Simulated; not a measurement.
Entries from a set of simulations; values are calculated unless marked as measured.

### Stack of 1T-PdSSe under TaGe2As4, upper layer turned by 180° in a perpendicular field

The cell holds 10 atoms: 1 Se, 1 Pd, 1 S, 4 As, 2 Ge and 1 Ta. Cell: a = 3.633 Å, b = 3.633 Å, c = 33.616 Å, α = 90.0°, β = 90.0°, γ = 120.0°. Regions: layer 1: 1T-PdSSe, 3 atoms (1 Se, 1 Pd and 1 S); layer 2: TaGe2As4, 7 atoms (4 As, 2 Ge and 1 Ta). Vacuum lies along c.

| Item | Value |
| --- | --- |
| method | plane-wave DFT, PBEsol-D3(BJ), built-in PAW (and 1 further level or step) |
| program | unnamed code |
| settings of one run | cutoff 420 eV, 18×18×1 k-mesh, Fermi-Dirac occupations, smearing width 0.02585 eV, 2 layers, stack of 1T-PdSSe under TaGe2As4, upper layer turned by 180°, PAW set soft 2 |
| cost | 9 runs, 14 min in all on 4 threads of AMD EPYC 9R14 (Zen 4), shared host (the runs of this entry) |
| notes | The program’s warnings: xc potential rough in thin density. There is no gap over 0.03 eV, with or without the field. The first relaxation ran with spin and lost its moment, and the later runs have none; other magnetic states were not tried. Spin-orbit coupling is left out, which matters for the bands of elements this heavy. The outer anions sit over the metal atoms, one of several polytypes of such layers and not the lowest for every compound. |
| gap without field | none |
| work function, upper face | 5.09 eV |
| step between the vacuum levels | 0.334 eV |
| equivalent conductor thickness, atoms held | 17.8 Å |

The induced dipole equals that of a perfect conductor 17.81 Å thick, while the outer atoms lie 15.62 Å apart. The two faces differ: the vacuum level above lies 0.33 eV higher than the one below.

[Hosts, paths, dates, database ids (printed as entryN), source tags and the programs' standing remarks are cut or masked in the printed files.]

[Maps of the electrostatic potential energy from the program leave out the sawtooth potential of an applied field or a dipole correction, so their vacuum need not be flat; planar profiles and work functions include it.]
